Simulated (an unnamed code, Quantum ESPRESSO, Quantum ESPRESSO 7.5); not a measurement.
# 1T-ZrSSe, 1 layer: biaxial strain by an ASE script

Aim: band edges, gap and stiffness of 1T-ZrSSe, 1 layer under biaxial strain.

Calculated with Quantum ESPRESSO 7.5; plane-wave DFT, PBE, GBRV ultrasoft pseudopotentials (geometry by the unnamed code with PAW datasets; geometry under PBE).

Most raw output is cut from this account.

## (1) The starting structure

The cell holds 3 atoms: 1 Se, 1 Zr and 1 S. Cell: a = 3.740 Å, b = 3.740 Å, c = 18.302 Å, α = 90.0°, β = 90.0°, γ = 120.0°. It derives from ZrSSe. Vacuum lies along c.

This sheet is a model structure: its symmetry is held, and its stability is not tested here.

## (2) Relaxation with the unnamed code

The geometry comes first, from a plane-wave PAW code, so that the later runs on this slab share one structure.

The input, input.yaml:

```yaml
crystal:
  lattice:
    - [3.74, 0.0, 0.0]
    - [-1.87, 3.2389350102, 0.0]
    - [0.0, 0.0, 18.30225778]
  atoms:
    - { symbol: Se, position: [0.6666666667, 0.3333333333, 0.4097855079] }
    - { symbol: Zr, position: [0.0, 0.0, 0.5067506334] }
    - { symbol: S, position: [0.3333333333, 0.6666666667, 0.5902144921] }
kpoints:
  mp_grid: { grid: [12, 12, 1] }
hamiltonian:
  xc: pbe
scf:
  occupations: { method: fermi_dirac, width: 0.05 }
  convergence: { dr2_threshold: 1.0e-08 }
efield:
  axis: 3
  dipole_correction: true
  ramp_position: 0.97
  ramp_width: 0.04
relax:
  f_tol: 0.01
  cell: { fix: [c, alpha, beta] }
output:
  write_potential: true
  write_density: true
  volumetric_format: npy
```

Run with:

```console
$ dft run input.yaml --threads 4 --pin off --max-ram 8192MiB --backend cpu --events-out ev --progress --plain --runs-dir out
```

The job ended after 8.9 s (4 threads of Arm Neoverse V2, shared host; peak memory 0.6 GiB; 34 s of CPU time).

Relaxation path:

| step | energy less that of the first step (eV) | largest force component (eV/Å) | pressure (GPa) | volume (Å³) |
| --- | --- | --- | --- | --- |
| 1 | 0.0000 | 1.3172 | -1.99 | 221.71 |
| 2 | -0.1417 | 0.6983 | 1.16 | 220.40 |
| 3 | -0.1835 | 0.0624 | -0.13 | 222.40 |
| 4 | -0.1839 | 0.0033 | -0.01 | 221.90 |
| 5* | -0.1839 | 0.0034 | -0.01 | 221.90 |

Relaxation steps marked * repeat the geometry before them on a plane-wave basis chosen anew for their cell, so energy and pressure can jump there.

Forces are held to the 6 operations that the run works with; a distortion that breaks them can't arise in this run.

| cell as run | before | after | change |
| --- | --- | --- | --- |
| a (Å) | 3.740 | 3.742 | +0.0 % |
| b (Å) | 3.740 | 3.742 | +0.0 % |

The atoms that moved most (Å, along periodic axes as changes of fractional coordinates times the final cell, across vacuum about the mean position):

| atom | dx | dy | dz | length |
| --- | --- | --- | --- | --- |
| S3 | 0.000 | 0.000 | -0.138 | 0.138 |
| Se1 | 0.000 | 0.000 | 0.137 | 0.137 |

The relaxed structure:

```xyz
3
Lattice="3.7416 0.0000 0.0000 -1.8708 3.2404 0.0000 0.0000 0.0000 18.3023" Properties=species:S:1:pos:R:3
Se    1.8708    1.0801    7.6370
Zr    0.0000    0.0000    9.2759
S     0.0000    2.1602   10.6640
```

This step gave:

* free energy: -10559.3600 eV
* Fermi energy: -0.9903 eV
* gap by band count: 0.7372 eV
* symmetry operations: 6
* dipole along the normal: 0.003044 e·Å
* vacuum level at the upper face over a Fermi level inside the gap: 5.504 eV
* vacuum level at the lower face over a Fermi level inside the gap: 5.549 eV

## (3) Running the series

Under ESM bc1 levels count from the vacuum, or from the mean of the two vacuum levels where the sheet has a dipole, so band edges at unlike strains can be compared.

Level of this step: plane-wave DFT, PBE, GBRV ultrasoft pseudopotentials (Quantum ESPRESSO 7.5).

The input, run.py:

```python
import json
import numpy as np
from ase import Atoms
from ase.calculators.espresso import Espresso, EspressoProfile

profile = EspressoProfile(command='mpirun -n 4 pw.x -nk 4', pseudo_dir='../pseudo')
pseudopotentials = {'S': 's_pbe_v1.4.uspp.F.UPF', 'Se': 'se_pbe_v1.uspp.F.UPF', 'Zr': 'zr_pbe_v1.uspp.F.UPF'}
system = {'ecutwfc': 40, 'ecutrho': 200, 'occupations': 'smearing', 'smearing': 'fd', 'degauss': 0.002}


def calculator(name, kpts, **extra):
    data = dict(control=dict(tprnfor=True, verbosity='high', disk_io='none'),
                system=system | extra,
                electrons=dict(conv_thr=1e-09, mixing_beta=0.4, mixing_mode='plain',
                               electron_maxstep=100))
    return Espresso(profile=profile, directory=name, pseudopotentials=pseudopotentials, kpts=kpts, input_data=data)


def centre(atoms):
    z = atoms.positions[:, 2]
    atoms.positions[:, 2] -= (z.max() + z.min()) / 2  # ESM wants the slab about z = 0
    return atoms

sheet = Atoms(
    ['Se', 'Zr', 'S'],
    scaled_positions=[
        [0.6666666667, 0.3333333333, 0.4172698593],
        [0.0000000000, 0.0000000000, 0.5068198217],
        [0.3333333333, 0.6666666667, 0.5826609523]],
    cell=[
        [3.741649300450, 0.000000000000, 0.000000000000],
        [-1.870824650225, 3.240363346242, 0.000000000000],
        [0.000000000000, 0.000000000000, 18.302257780000]],
    pbc=True)

rows = []
for strain in [-0.03, -0.015, 0.0, 0.015, 0.03]:
    atoms = sheet.copy()
    atoms.set_cell(sheet.cell.array * [[1 + strain], [1 + strain], [1]], scale_atoms=True)
    atoms = centre(atoms)
    atoms.calc = calculator(f's{strain:+.3f}', (12, 12, 1), assume_isolated='esm', esm_bc='bc1', nbnd=16)
    energy = atoms.get_potential_energy()
    levels = np.array([atoms.calc.get_eigenvalues(kpt=i) for i in range(len(atoms.calc.get_ibz_k_points()))])
    top, bottom = levels[:, 11].max(), levels[:, 12].min()
    direct = (levels[:, 12] - levels[:, 11]).min()
    rows.append([strain, energy, top, bottom, direct])
    print(f'strain {strain:+.3f}: E = {energy:.5f} eV, valence top {top:.3f}, conduction bottom {bottom:.3f}, '
          f'gap {bottom - top:.3f}, least direct gap {direct:.3f} eV')

x, energy, top, bottom, direct = np.array(rows).T
area = np.linalg.norm(np.cross(*sheet.cell[:2]))
stiffness = np.polyfit(x, energy, 2)[0] / area * 16.0218  # C11 + C12, heights clamped
print(f'valence and conduction edges move by {np.polyfit(x, top, 1)[0]:.2f} and {np.polyfit(x, bottom, 1)[0]:.2f} eV per unit biaxial strain')
print(f'C11 + C12 with clamped heights: {stiffness:.1f} N/m')
json.dump(dict(rows=rows, stiffness=stiffness), open('result.json', 'w'))
```

Run with:

```console
$ OMP_NUM_THREADS=1 python run.py
```

This step gave:

| Item | Value |
| --- | --- |
| biaxial stiffness | 124.3 N/m |

The band edge from the vacuum level by biaxial strain:

| biaxial strain (%) | valence top (eV) | conduction bottom (eV) |
| --- | --- | --- |
| -3.00 | -5.63 | -5.14 |
| -1.50 | -5.75 | -5.13 |
| 0.00 | -5.87 | -5.13 |
| 1.50 | -5.97 | -5.13 |
| 3.00 | -6.07 | -5.14 |

The gap by biaxial strain:

| biaxial strain (%) | on the mesh (eV) | least direct (eV) |
| --- | --- | --- |
| -3.00 | 0.489 | 1.20 |
| -1.50 | 0.621 | 1.24 |
| 0.00 | 0.738 | 1.26 |
| 1.50 | 0.839 | 1.29 |
| 3.00 | 0.927 | 1.30 |

Energy over the lowest against biaxial strain:

| biaxial strain (%) | energy over the lowest (meV) |
| --- | --- |
| -3.00 | 88.3 |
| -1.50 | 20.8 |
| 0.00 | 0 |
| 1.50 | 21.4 |
| 3.00 | 80.9 |

## (4) The script: PBE, PseudoDojo norm-conserving

Level of this step: plane-wave DFT, PBE, PseudoDojo norm-conserving pseudopotentials (Quantum ESPRESSO 7.5).

run.py is the input of step 3 with these lines changed:

```diff
@@ -6,4 +6,4 @@
 profile = EspressoProfile(command='mpirun -n 4 pw.x -nk 4', pseudo_dir='../pseudo')
-pseudopotentials = {'S': 's_pbe_v1.4.uspp.F.UPF', 'Se': 'se_pbe_v1.uspp.F.UPF', 'Zr': 'zr_pbe_v1.uspp.F.UPF'}
-system = {'ecutwfc': 40, 'ecutrho': 200, 'occupations': 'smearing', 'smearing': 'fd', 'degauss': 0.002}
+pseudopotentials = {'S': 'S.dojo-sr-pbe-0.4.1-standard.upf', 'Se': 'Se.dojo-sr-pbe-0.4.1-standard.upf', 'Zr': 'Zr.dojo-sr-pbe-0.4.1-standard.upf'}
+system = {'ecutwfc': 78, 'ecutrho': 312, 'occupations': 'smearing', 'smearing': 'fd', 'degauss': 0.002}
 
@@ -40,7 +40,7 @@
     atoms = centre(atoms)
-    atoms.calc = calculator(f's{strain:+.3f}', (12, 12, 1), assume_isolated='esm', esm_bc='bc1', nbnd=16)
+    atoms.calc = calculator(f's{strain:+.3f}', (12, 12, 1), assume_isolated='esm', esm_bc='bc1', nbnd=21)
     energy = atoms.get_potential_energy()
     levels = np.array([atoms.calc.get_eigenvalues(kpt=i) for i in range(len(atoms.calc.get_ibz_k_points()))])
-    top, bottom = levels[:, 11].max(), levels[:, 12].min()
-    direct = (levels[:, 12] - levels[:, 11]).min()
+    top, bottom = levels[:, 16].max(), levels[:, 17].min()
+    direct = (levels[:, 17] - levels[:, 16]).min()
     rows.append([strain, energy, top, bottom, direct])
```

Run with:

```console
$ OMP_NUM_THREADS=1 python run.py
```

Read from the output:

- biaxial stiffness: 124.6 N/m

Band edge from the vacuum level against biaxial strain:

| biaxial strain (%) | valence top (eV) | conduction bottom (eV) |
| --- | --- | --- |
| -3.00 | -5.64 | -5.15 |
| -1.50 | -5.76 | -5.14 |
| 0.00 | -5.87 | -5.14 |
| 1.50 | -5.98 | -5.14 |
| 3.00 | -6.07 | -5.15 |

Gap against biaxial strain:

| biaxial strain (%) | on the mesh (eV) | least direct (eV) |
| --- | --- | --- |
| -3.00 | 0.484 | 1.19 |
| -1.50 | 0.617 | 1.23 |
| 0.00 | 0.734 | 1.26 |
| 1.50 | 0.836 | 1.28 |
| 3.00 | 0.924 | 1.30 |

The energy over the lowest by biaxial strain:

| biaxial strain (%) | energy over the lowest (meV) |
| --- | --- |
| -3.00 | 91.1 |
| -1.50 | 22.1 |
| 0.00 | 0 |
| 1.50 | 20.2 |
| 3.00 | 78.5 |

## (5) By hand

Under equal strain ε in the plane, E = A (C11 + C12) ε². From the points at ±1.5 %: d²E/dε² = (20.79 + 21.41 − 2 × 0.00) meV / 0.015² = 188 eV, and 188/(2 × 12.124 Å²) × 16.02 = 124 N/m.

## (6) Outcome

| Property | Result |
| --- | --- |
| C11 + C12, heights clamped, PBE, GBRV ultrasoft | 124 N/m |
| gap on the mesh at zero strain, PBE, GBRV ultrasoft | 0.74 eV |
| valence top below the vacuum at zero strain, PBE, GBRV ultrasoft | 5.87 eV |
| shift of the valence top per unit biaxial strain, PBE, GBRV ultrasoft | -7.3 eV |
| shift of the conduction bottom per unit biaxial strain, PBE, GBRV ultrasoft | 0.0 eV |
| C11 + C12, heights clamped, PBE, PseudoDojo norm-conserving | 125 N/m |
| gap on the mesh at zero strain, PBE, PseudoDojo norm-conserving | 0.73 eV |
| valence top below the vacuum at zero strain, PBE, PseudoDojo norm-conserving | 5.87 eV |
| shift of the valence top per unit biaxial strain, PBE, PseudoDojo norm-conserving | -7.2 eV |
| shift of the conduction bottom per unit biaxial strain, PBE, PseudoDojo norm-conserving | 0.1 eV |

In words: The sheet's biaxial stiffness comes to 124 N/m and its gap at zero strain to 0.74 eV (PBE, GBRV ultrasoft). From −3 % to +3 % the gap on the mesh goes from 0.49 to 0.93 eV; it is indirect at every strain. Heights are clamped under strain, which makes a sheet with several atomic planes too stiff. Semilocal gaps are too small. Spin-orbit coupling is left out; depending on the atoms that carry the levels of interest, it can split and shift them by tens to hundreds of meV.

[Logs are printed without paths, hosts, clocks, repeated set-up lines and the standing remarks that a program may print on its own settings, such as how far it seeks lower states.]

[Hosts, paths, dates, database ids (printed as entryN), source tags and the programs' standing remarks are cut or masked in the printed files.]

[Maps of the electrostatic potential energy from the unnamed code leave out the sawtooth potential of an applied field or a dipole correction, so their vacuum need not be flat; planar profiles and work functions include it.]
